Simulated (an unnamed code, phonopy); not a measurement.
## BeGe (hypothetical): energy less the reference against volume, fitted and tested on a withheld row

System: BeGe (hypothetical), 1 Be and 1 Ge in the cell, space group P4/mmm. From the study “Grüneisen parameters and expansion of BeGe (hypothetical, P4/mmm)”.

Method: DFT PBEsol, scalar-relativistic, plane waves, PAW (unnamed code). Settings shared by all rows: cutoff 420 eV. Imaginary modes appear at V/V0 = 0.97, 0.985, 1, 1.015, 1.03 and 1.05, so too few stable volumes remain for a free-energy fit. In a metal soft modes also hang on the k-mesh and the smearing, which were not converged here.

Computed values, one withheld:

```csv
volume (Å³/atom),energy less the reference (meV/atom)
12.9,?
13.1,0.877
13.299,0.000
13.498,0.825
13.698,3.232
13.964,8.711
```

Q: Choose a law, fit it, and give the withheld energy less the reference (volume = 12.9 Å³/atom).

**Law.** Energy against volume follows the Birch–Murnaghan form, which is a polynomial in the Eulerian strain: second order (which fixes B′ at 4), a parabola in t = (V/13.498)^(−2/3) − 1. In symbols, E = c0 + c1 t + c2 t², with energy less the reference in meV/atom.

**Fit.** Least squares on 5 rows gives c0 = 0.82234, c1 = -165.658 and c2 = 8354.18.

```csv
volume (Å³/atom),t,computed,fit,computed − fit
13.1,0.020153,0.877,0.8769,0.0001
13.299,0.009951,0.000,0.0011,-0.0011
13.498,0,0.825,0.8223,0.0027
13.698,-0.0097576,3.232,3.2342,-0.0022
13.964,-0.022373,8.711,8.7105,0.0005
```

The slope vanishes at t = 0.009915, so the minimum lies at V = 13.498 × (1 + t)^(−3/2) = 13.3 Å³/atom. There B = V d²E/dV² = (4/9)(1 + t)² (d²E/dt²) / V = 91.2 GPa.

**Prediction.** At volume = 12.9 Å³/atom, t = 0.03067, so the law predicts 3.6001 meV/atom. The computed value is 3.585 meV/atom, 0.0151 below the prediction. The row lies beyond the fitted rows, so this is an extrapolation. The miss is 9.2 times the rms residual of the fit, 0.0016.

Measured cost of this study's runs, whether or not they are used above (unnamed code, PBEsol, BeGe, 2 atoms, cutoff 420 eV), all on 4 threads of Arm Neoverse V1, shared host:

| run | k-mesh | q-mesh | runs | wall time |
| --- | --- | --- | --- | --- |
| SCF | 8×8×6 | – | 1 | 0.62 s |
| cell relaxation | 8×8×6 | – | 1 | 2.5 s |
| cell relaxation | 16×16×12 | – | 7 | 6.8 to 7.5 s each |
| DFPT phonons | 16×16×12 | 4×4×4 | 6 | 8.9 to 9.3 min each |

[Logs are printed without paths, hosts, clocks, repeated set-up lines and the standing remarks that a program may print on its own settings, such as how far it seeks lower states.]

[Hosts, paths, dates, database ids (printed as entryN), source tags and the programs' standing remarks are cut or masked in the printed files.]

[A step with changed settings may run another functional than the one named; its input shows which.]
